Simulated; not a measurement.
**What other settings do to the phonons of CsH (model cell, started as wurtzite)**

Aim: a phonon run on CsH (model cell, started as wurtzite) at the usual settings, then tests of other inputs against it.

Main program and level: unnamed code; DFT PBEsol, scalar-relativistic, plane waves, PAW.

The structure was built from a prototype and need not be the compound's stable phase.

## Step 1: The starting structure

The structure is hexagonal, space group P6_3/mmc (No. 194). Conventional cell: a = 5.223 Å, b = 5.223 Å, c = 6.230 Å, α = 90.00°, β = 90.00°, γ = 120.00°. Nearest to Cs lie 5 H at 3.02 to 3.12 Å. Nearest to H lie 5 Cs at 3.02 to 3.12 Å. Farther neighbours are not listed.

## Step 2: The dispersion

The cell comes from relaxations at this level that are not shown. The mesh has a single point along some directions, so zone-edge points there are not solved. Linear response on a 2×2×1 q mesh gives force constants as far as a supercell of that size would.

Input file input.yaml:

```yaml
crystal:
  lattice:
    - [5.2227573905, 3.1993e-06, 0.0]
    - [-2.6113814659, 4.5230389783, 0.0]
    - [0.0, 0.0, 6.2302656004]
  atoms:
    - { symbol: Cs, position: [0.3333333333, 0.6666666667, -0.0624688471] }
    - { symbol: Cs, position: [0.6666666667, 0.3333333333, 0.4375311529] }
    - { symbol: H, position: [0.3333333333, 0.6666666667, 0.4374688471] }
    - { symbol: H, position: [0.6666666667, 0.3333333333, 0.9374688471] }
kpoints:
  mp_grid: { grid: [6, 6, 4] }
hamiltonian:
  xc: pbesol
scf:
  occupations: { method: fixed }
output:
  eigenvalues: true
phonons:
  method: dfpt
  dielectric: true
  rigid_motions: translations
  raman: true
  qmesh: [2, 2, 1]
  temperatures: { t_max: 1000, t_step: 50 }
  qpath:
    path:
      - [[0.0, 0.0, 0.0], [0.5, 0.0, 0.0], [0.33333333, 0.33333333, 0.0], [0.0, 0.0, 0.0], [0.0, 0.0, 0.5], [0.5, 0.0, 0.5], [0.33333333, 0.33333333, 0.5], [0.0, 0.0, 0.5]]
      - [[0.5, 0.0, 0.5], [0.5, 0.0, 0.0]]
      - [[0.33333333, 0.33333333, 0.5], [0.33333333, 0.33333333, 0.0]]
    npoints: 10
```

Launch:

```sh
$ dft run input.yaml --threads 4 --pin off --max-ram 7168MiB --backend cpu --events-out ev --progress --plain --runs-dir out
```

Numbers of over 12 decimals in the logs are rounded to 6 here.

Log:

```text
Warning: phonons: the dynamical matrix that this run interpolates holds no multipole term above the dipole-dipole one, and a site of this crystal is no centre of inversion, so its interpolated transverse optical and acoustic branches and sound speeds can stay off near Gamma, and the density of states and the thermodynamics with them. What a run solves at a wave vector of phonons.qpoints, Gamma apart, where the deck admits one, is free of this, and under fd what a larger phonons.supercell samples
Engine: dft, aarch64-unknown-linux-gnu
Pseudopotentials: kind: paw
Pseudopotential: Cs, paw, valence charge 9, recommended cutoff 420 eV (normal), Cs.paw
Pseudopotential: H, paw, valence charge 1, recommended cutoff 420 eV (normal), H.paw
Functional definition: PBEsol
  exchange = pbesol_x
  correlation = pbesol_c
Crystal: 4 atoms, lattice volume = 147.176 Å³
Basis set: ecut = 420 eV, 2907 PW (Γ), exchange–correlation on 72×72×96 points (8 copies of the dense FFT grid, shifted against one another)
Bands: 14, of which v1, the nominal top of the filled ones, is band 10 counted from 1 (9 counted from 0)
Symmetry: 12 space group operations
k-points: 47 of 144 (irreducible under 2 space group operations, time reversal used)
Non-local potential: Cs, projectors of the file, l = 0: 3, l = 1: 2, l = 2: 2, l = 3: 2
Non-local potential: H, projectors of the file, l = 0: 2, l = 1: 1
PAW form: soft (Blöchl's): semilocal exchange-correlation on the pseudo side does not see the compensation charge
PAW frozen core: Cs, regenerated for the run's functional, and the local potential with it (the file was generated under x = pbe(κ = 0.804, μ = 0.219515), c = pbe(β = 0.066725))
PAW one-centre angular grid: Cs, 194 points (default); XC on 64 Gauss nodes
PAW one-centre angular grid: H, 110 points (default); XC on 64 Gauss nodes
Initial density: superposition of atomic densities (neutral atoms: chi_scale 0, normalization atom), corrected by the library's trained network
Initial wavefunctions: pseudopotential atomic-orbital guess
Functional: x = pbesol(κ = 0.804, μ = 0.123457), c = pbesol(β = 0.046)
SCF iter   1: F=—  HF=-11203.469777 eV  |F-HF|=—  |Δ(HF+E_count)|=         —  Δρ=3.61e-3  dr2=1.78e-2  ethr=1.77e-3  ⟨swp⟩=4.8  Hψ=3275  notcnv=0  defer=86
preconditioner: auto → Resta (q_TF=auto, 1.956 Å⁻¹)  ε∞=2.5  [insulator: Δε(μ)=2.707 eV  Ē_g=10.102 eV  n_scr=20 (ndim 8)  ℏωp=12.2 eV  f_vac=0.141  ε∞_Penn≈2.5]
SCF iter   2: F=—  HF=-11203.466436 eV  |F-HF|=—  |Δ(HF+E_count)|=   3.34e-3  Δρ=1.33e-3  dr2=2.41e-3  ethr=8.91e-5  ⟨swp⟩=2.1  Hψ=1178  notcnv=0  defer=91
SCF iter   3: F=—  HF=-11203.467260 eV  |F-HF|=—  |Δ(HF+E_count)|=   8.23e-4  Δρ=1.79e-4  dr2=1.05e-4  ethr=1.21e-5  ⟨swp⟩=3.0  Hψ=937  notcnv=0  defer=93
SCF iter   4: F=—  HF=-11203.467660 eV  |F-HF|=—  |Δ(HF+E_count)|=   4.00e-4  Δρ=6.63e-5  dr2=1.26e-5  ethr=5.26e-7  ⟨swp⟩=2.7  Hψ=1168  notcnv=0  defer=93
SCF iter   5: F=—  HF=-11203.467722 eV  |F-HF|=—  |Δ(HF+E_count)|=   6.19e-5  Δρ=8.06e-6  dr2=1.82e-7  ethr=6.30e-8  ⟨swp⟩=2.0  Hψ=1129  notcnv=0  defer=83
SCF iter   6: F=—  HF=-11203.467723 eV  |F-HF|=—  |Δ(HF+E_count)|=   9.93e-7  Δρ=2.56e-6  dr2=1.51e-8  ethr=9.12e-10  ⟨swp⟩=2.3  Hψ=1145  notcnv=0  defer=45
SCF iter   7: F=—  HF=-11203.467723 eV  |F-HF|=—  |Δ(HF+E_count)|=   2.23e-8  Δρ=5.68e-7  dr2=5.05e-10  ethr=7.54e-11  ⟨swp⟩=2.0  Hψ=1034  notcnv=0  defer=45
SCF iter   8: F=-11203.467723 eV  HF=-11203.467723 eV  |F-HF|=1.64e-11  |Δ(HF+E_count)|=   1.19e-9  Δρ=1.11e-7  dr2=1.14e-11  ethr=1.00e-12  ⟨swp⟩=10.6  Hψ=5214  notcnv=0
SCF 1 converged in 8 iterations: F = -11203.467723 eV  dr2 = 1.14e-11
  greatest PAW one-centre occupation: 0.927 electrons in one spin orbital (limit 2), on the Cs atom at site 1 (counted from 0), in its partial waves of l = 0
DFPT response loops at Γ: preconditioner auto → Resta (q_TF=auto, 1.956 Å⁻¹)  ε∞=4.6 (no band partly filled); β = 1.00, the filter's whole step (`scf.mixing.beta` (0.50) is not read by the response loops at its default; to damp them type it under 1.00, their step now; it binds the ground state too); Broyden in place of MSR1
── the response to a field inside a basis, on 6×6×6 k-points: an SCF that follows is theirs, and a resumed run solves both again ──
Bands: 11, of which v1, the nominal top of the filled ones, is band 10 counted from 1 (9 counted from 0)
k-points: 36 of 216 (irreducible under 4 space group operations, time reversal used)
Initial density: handed on by an earlier stage of this run
Initial wavefunctions: pseudopotential atomic-orbital guess (no wavefunctions were taken with the density)
Eigensolver: Dense (36 Hₖ)
SCF iter   1: F=—  HF=-11203.466863 eV  |F-HF|=—  |Δ(HF+E_count)|=         —  Δρ=1.05e-4  dr2=3.24e-6  ethr=1.00e-1
preconditioner: auto → Resta (q_TF=auto, 1.956 Å⁻¹)  ε∞=2.8  [insulator: Δε(μ)=2.919 eV  Ē_g=9.192 eV  n_scr=20 (ndim 8)  ℏωp=12.2 eV  f_vac=0.148  ε∞_Penn≈2.8]
SCF iter   2: F=—  HF=-11203.466867 eV  |F-HF|=—  |Δ(HF+E_count)|=   3.75e-6  Δρ=5.47e-5  dr2=9.27e-7  ethr=1.62e-8
SCF iter   3: F=—  HF=-11203.466868 eV  |F-HF|=—  |Δ(HF+E_count)|=   1.57e-6  Δρ=2.25e-6  dr2=4.52e-9  ethr=4.64e-9
SCF iter   4: F=—  HF=-11203.466868 eV  |F-HF|=—  |Δ(HF+E_count)|=   5.58e-9  Δρ=4.06e-7  dr2=2.04e-10  ethr=2.26e-11
SCF iter   5: F=-11203.466868 eV  HF=-11203.466868 eV  |F-HF|=2.00e-11  |Δ(HF+E_count)|=  5.55e-10  Δρ=4.51e-8  dr2=5.02e-12  ethr=1.02e-12
SCF 1 converged in 5 iterations: F = -11203.466868 eV  dr2 = 5.02e-12
DFPT response loops at Γ: preconditioner auto → Resta (q_TF=auto, 1.956 Å⁻¹)  ε∞=4.5 (no band partly filled); β = 1.00, the filter's whole step (`scf.mixing.beta` (0.50) is not read by the response loops at its default; to damp them type it under 1.00, their step now; it binds the ground state too); Broyden in place of MSR1
DFPT response loops at Γ: mixed as the last ones told, above
NSCF: frozen V_eff on 21 k-points
NSCF: frozen V_eff on 152 k-points
DFPT response loops at q = (0, -0.5, 0) (fractional): preconditioner auto → Resta (q_TF=auto, 1.956 Å⁻¹)  ε∞=4.6 (no band partly filled); β = 1.00, the filter's whole step (`scf.mixing.beta` (0.50) is not read by the response loops at its default; to damp them type it under 1.00, their step now; it binds the ground state too); Broyden in place of MSR1
SCF converged after 8 iterations
Free energy (F): -11203.467723 eV
Harris-Foulkes:  -11203.467723 eV  (|F-HF|=1.64e-11)
Internal energy: -11203.467723 eV  (E = F + TS)
E sigma→0 (E₀):  -11203.467723 eV
Fermi energy:    2.343371 eV
--- Per-component energies (eV) ---
  E_band       = -136.238904
  E_kinetic    = 310.689516
  E_local      = -626.992343  (includes V_loc(G=0)·N_el)
  E_nonlocal   = 64.899044
  E_hartree    = 217.503317
  E_xc         = -363.144889
  E_vxc        = -275.375008  (∫ρ·V_xc dr)
  E_paw        = -9967.809205  (= ΣΔE_a)
  E_vpaw       = -44.464713  (= ΣTr[D̂ρ^β])
  E_aug_tail   = -0.002056  (compensation charges beyond the density's cutoff)
  E_ewald      = -838.899426
  E_core_change = 0.288320  (= ΣΔE_core)
  E_smearing   = -0.000000  (= −TS)
  E_closure    = -0.000000  (closes the sum)
  Σ components = -11203.467723   (vs F -11203.467723, Δ=0.00e0)
--- Band table (eV; the first three rows and the last of 47) ---
  k-point 0: bands = [... 6 lower, -5.4751, -5.2856, 0.8902, 1.4061, 6.5520, 6.7240, 6.7240, 7.5586]
  k-point 1: bands = [... 6 lower, -5.5128, -5.4398, 1.2119, 1.5776, 6.4507, 6.4507, 6.6248, 7.0261]
  k-point 2: bands = [... 6 lower, -5.6029, -5.6029, 1.6736, 1.6736, 6.4931, 6.4931, 6.4931, 6.4931]
  k-point 46: bands = [... 6 lower, -5.5356, -5.3957, 1.9486, 2.0397, 5.3538, 5.7904, 6.7833, 7.0288]
--- Phonons (Γ-DFPT): 4 representative perturbations + reference, on 47 of 144 k-points (Σ response iterations 12) ---
  k mesh reduced under 2 symmetry operations, with k and −k counted as one. Each operation leaves every solved perturbation unchanged. A smaller set is not considered because the run solves the response to a homogeneous field
  ASR residual: 8.214e-5 → 0.000e0 eV/Å²; symmetrization residual: 1.249e-5 eV/Å²
  ASR residual per site (eV/Å²): 4.56e-5 4.56e-5 8.21e-5 8.21e-5
  Γ frequencies (cm⁻¹): 0.00 0.00 0.00 35.77 35.77 60.64 410.60 483.41 501.04 501.04 502.57 502.57
  ε∞ (high-frequency dielectric tensor):
        2.726998     0.000000     0.000000
        0.000000     2.726998     0.000000
        0.000000     0.000000     2.868967
  ε⁰ (static dielectric tensor: ions relaxed, cell fixed):
        5.191203     0.000000     0.000000
        0.000000     5.191203     0.000000
        0.000000     0.000000     7.867173
  ε⁰ − ε∞ (ionic part):
        2.464205     0.000000     0.000000
        0.000000     2.464205     0.000000
        0.000000     0.000000     4.998206
  softest optical mode at Γ: 35.77 cm⁻¹; the repairs (sum rule, projections) moved no ω² at Γ by more than (7.91 cm⁻¹)²
  Born effective charges Z* (e; rows j = field, columns β = displacement):
    site 0:
         0.96497    0.00000   -0.00000
         0.00000    0.96497    0.00000
         0.00000    0.00000    1.12282
    site 1:
         0.96497    0.00000    0.00000
         0.00000    0.96497   -0.00000
         0.00000   -0.00000    1.12282
    site 2:
        -0.96497   -0.00000    0.00000
        -0.00000   -0.96497   -0.00000
        -0.00000    0.00000   -1.12282
    site 3:
        -0.96497   -0.00000    0.00000
        -0.00000   -0.96497   -0.00000
        -0.00000    0.00000   -1.12282
  Z* charge neutrality: 1.192e-3 e pre-enforcement
  solved inside a basis spanned on kpoints, on 6×6×6 k-points: ε∞ is read to err by 6.4e-3, Z* by 1.0e-2 e (field_mesh: kpoints solves on kpoints); Z* is corrected for what the basis lacks
  Raman tensors (in the event stream and the table raman_tensors.tsv): an entry may err by 3.2e-3 Å², one of the second-order susceptibility by 8.3e-4 pm/V (basis, points and sum rule); their sum over the sites missed zero by 1.470e-4 Å² ahead of its enforcement
  optical modes at Γ without the LO–TO term, one row a degenerate level:
      ω (cm⁻¹)  modes    IR ((D/Å)²/amu)  static Raman (Å⁴/amu)  depolarisation
         35.77      2             0.0000                 0.9557           0.750
         60.64      1             0.0000                 0.0000               —
        410.60      1            58.1473                 0.0002           0.678
        483.41      1             0.0000                 0.0000               —
        501.04      2             0.0000               604.3264           0.750
        502.57      2            85.8962                 0.0000               —
  optical modes at Γ + LO–TO along q̂ = [1.0000, 0.0000, 0.0000]:
      ω (cm⁻¹)  modes    IR ((D/Å)²/amu)  static Raman (Å⁴/amu)  depolarisation
         35.77      2             0.0000                 0.9557           0.750
         60.64      1             0.0000                 0.0000               —
        410.60      1            58.1473                 0.0002           0.678
        483.41      1             0.0000                 0.0000               —
        501.04      2             0.0000               604.3264           0.750
        502.57      1            42.9481                 0.0000               —
        693.40      1            42.9481                 0.0000               —
  optical modes at Γ + LO–TO along q̂ = [0.0000, 1.0000, 0.0000]:
      ω (cm⁻¹)  modes    IR ((D/Å)²/amu)  static Raman (Å⁴/amu)  depolarisation
         35.77      2             0.0000                 0.9557           0.750
         60.64      1             0.0000                 0.0000               —
        410.60      1            58.1473                 0.0002           0.678
        483.41      1             0.0000                 0.0000               —
        501.04      2             0.0000               604.3264           0.750
        502.57      1            42.9481                 0.0000               —
        693.40      1            42.9481                 0.0000               —
  optical modes at Γ + LO–TO along q̂ = [0.0000, 0.0000, 1.0000]:
      ω (cm⁻¹)  modes    IR ((D/Å)²/amu)  static Raman (Å⁴/amu)  depolarisation
         35.77      2             0.0000                 0.9557           0.750
         60.64      1             0.0000                 0.0000               —
        483.41      1             0.0000                 0.0000               —
        501.04      2             0.0000               604.3264           0.750
        502.57      2            85.8962                 0.0000               —
        679.93      1            58.1473                 0.0000               —
--- Phonons (arbitrary-q DFPT): 2 irreducible q on the 2×2×1 mesh ---
  q = [0.0000, 0.0000, 0.0000] (star 1, of the zone-centre solve; hermiticity 2.00e-5, symmetrization 1.00e-5): -0.00 -0.00 0.00 35.77 35.77 60.64 410.60 483.41 501.04 501.04 502.57 502.57
  q = [0.0000, -0.5000, 0.0000] (star 3, 6 solved perturbations in 398 linear systems a pass and spin channel, the states on 76 of 144 k-point pairs; hermiticity 2.03e-6, symmetrization 9.01e-7): 15.99 35.80 47.48 48.40 51.14 62.29 439.64 451.51 460.29 482.59 605.93 617.96
  sum rule: each row above includes the acoustic sum rule's correction from the zone centre's row sums; it moved no ω² by more than (4.71 cm⁻¹)²
  mesh force constants: q→R imaginary residual 1.10e-17; ASR residual 8.214e-5 → 0.000e0 eV/Å²; symmetrization residual 8.882e-16 eV/Å²
  interpolated dispersion: 94 rows × 12 modes
  density of states and harmonic sums: on the 14×14×10 q-mesh, interpolated from the force constants of a 2×2×1 supercell (with the dipole–dipole term)
  largest difference from the sums on the solved wave vectors: F 1.71e-1 eV, S 2.37e-4 and C_V 6.35e-5 eV/K
  zero-point energy: 0.207084 eV/cell   skipped modes (ω ≤ 0): 3   left out of the sums: 1.28e-4 of the cell's modes: C_V's classical limit lies that fraction below 3 k_B per atom; for a crystal, a wire or a layer, F and S can be off by more, and a phonons.interpolated_qmesh denser along its periods is the remedy for the sampling
```

Elapsed: 2.4 min, on 4 threads of Arm Neoverse V1, shared host; peak memory 1.3 GiB.

This step gave:

* gap on the k-mesh: 2.875 eV
* volume per atom: 36.79 Å³
* sum-rule residual before enforcement: 8.21e-5 eV/Å²
* miss of the charge sum rule: 0.001192 e
* estimated error of the dielectric tensor: 0.006436
* estimated error of the Born charges: 0.01002 e
* point group: 6mm
* highest optical mode at the zone centre (no LO-TO term): 502.6 cm⁻¹
* lowest optical zone-centre mode: 35.77 cm⁻¹
* mean high-frequency dielectric constant: 2.774
* largest Born charge (third of the trace): 1.018 e
* mean static dielectric constant: 6.083
* top of the zone-centre spectrum with the field: 693.4 cm⁻¹
* lowest mode on the q mesh (acoustic modes at Γ apart): 15.99 cm⁻¹
* highest frequency at a solved wavevector (no LO-TO term at Γ): 618.0 cm⁻¹

Frequencies (cm⁻¹) solved at each irreducible wavevector; negative means imaginary. Frequencies by wavevector, by row:

```tsv
q in reciprocal lattice units	star	mode 1	mode 2	mode 3	mode 4	mode 10	mode 11	mode 12
0 0 0	1	0	0	0	35.8	501	502.6	502.6
0 -0.5 0	3	16	35.8	47.5	48.4	482.6	605.9	618
```

Symmetry leaves 2 wavevectors to solve. The lowest mode among them, the acoustic zeros apart, lies at q = (0, -0.5, 0) and is real, 16.0 cm⁻¹.

(Part 1 of 2 ends here.)

[Logs are printed without paths, hosts, clocks, repeated set-up lines and the standing remarks that a program may print on its own settings, such as how far it seeks lower states.]

[Hosts, paths, dates, database ids (printed as entryN), source tags and the programs' standing remarks are cut or masked in the printed files.]
